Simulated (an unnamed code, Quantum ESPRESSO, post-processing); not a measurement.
Entries from a set of simulations; values are calculated unless marked as measured.

```
! title: Ballistic transmission: vacuum gap of 4.0 Å between two K(100) faces
! method: plane-wave DFT, PBE, GBRV ultrasoft pseudopotentials (and 3 further levels or steps)
! program: Quantum ESPRESSO 7.5, the unnamed code and post-processing
! settings of one run: cutoff 40 Ry, smearing, Marzari-Vanderbilt smearing, smearing width 0.01 Ry, SCF threshold 1.00e-7 Ry, gbrv-pbe-1.5 potentials, 5×5×1 k-mesh, mpi ranks 2, pools 2, omp threads 1
! notes: The mean rests on 21 distinct points, the heaviest weighing 0.08, and the mesh was not tested, so even the second digit is unsure. The geometry is as built, not relaxed, and the leads are short. Semilocal functionals lack the image potential in a vacuum gap.
! conductance from T at the Fermi level, a cell (G₀ = 2e²/h): 0.962 G₀
! conductance per area: 267 S/μm²
! lead channels per spin: 1.21
! the same conductance by the unnamed code: 0.935 G₀
CELL_PARAMETERS angstrom
5.28000 0.00000 0.00000
0.00000 5.28000 0.00000
0.00000 0.00000 33.04000
ATOMIC_POSITIONS crystal
K 0.00000 0.00000 0.00000
K 0.50000 0.50000 0.07990
K 0.00000 0.00000 0.15981
K 0.50000 0.50000 0.23971
K 0.00000 0.00000 0.31961
K 0.50000 0.50000 0.39952
K 0.00000 0.00000 0.52058
K 0.50000 0.50000 0.60048
K 0.00000 0.00000 0.68039
K 0.50000 0.50000 0.76029
K 0.00000 0.00000 0.84019
K 0.50000 0.50000 0.92010
```

Measured cost of this study's runs, whether or not they are used above (PBE, K, 12 atoms), on shared hosts:

| program | run | k-mesh | cutoff | hardware | wall time |
| --- | --- | --- | --- | --- | --- |
| unnamed code | SCF and transmission | 5×5×1 | 420 eV | 2 threads of Arm Neoverse V2 | 6.2 min |

Each time is that of one step. Some steps read the files of earlier runs, which need not all be listed here.

[Logs are printed without paths, hosts, clocks, repeated set-up lines and the standing remarks that a program may print on its own settings, such as how far it seeks lower states.]

[Hosts, paths, dates, database ids (printed as entryN), source tags and the programs' standing remarks are cut or masked in the printed files.]

[Maps of the electrostatic potential energy from the unnamed code leave out the sawtooth potential of an applied field or a dipole correction, so their vacuum need not be flat; planar profiles and work functions include it.]
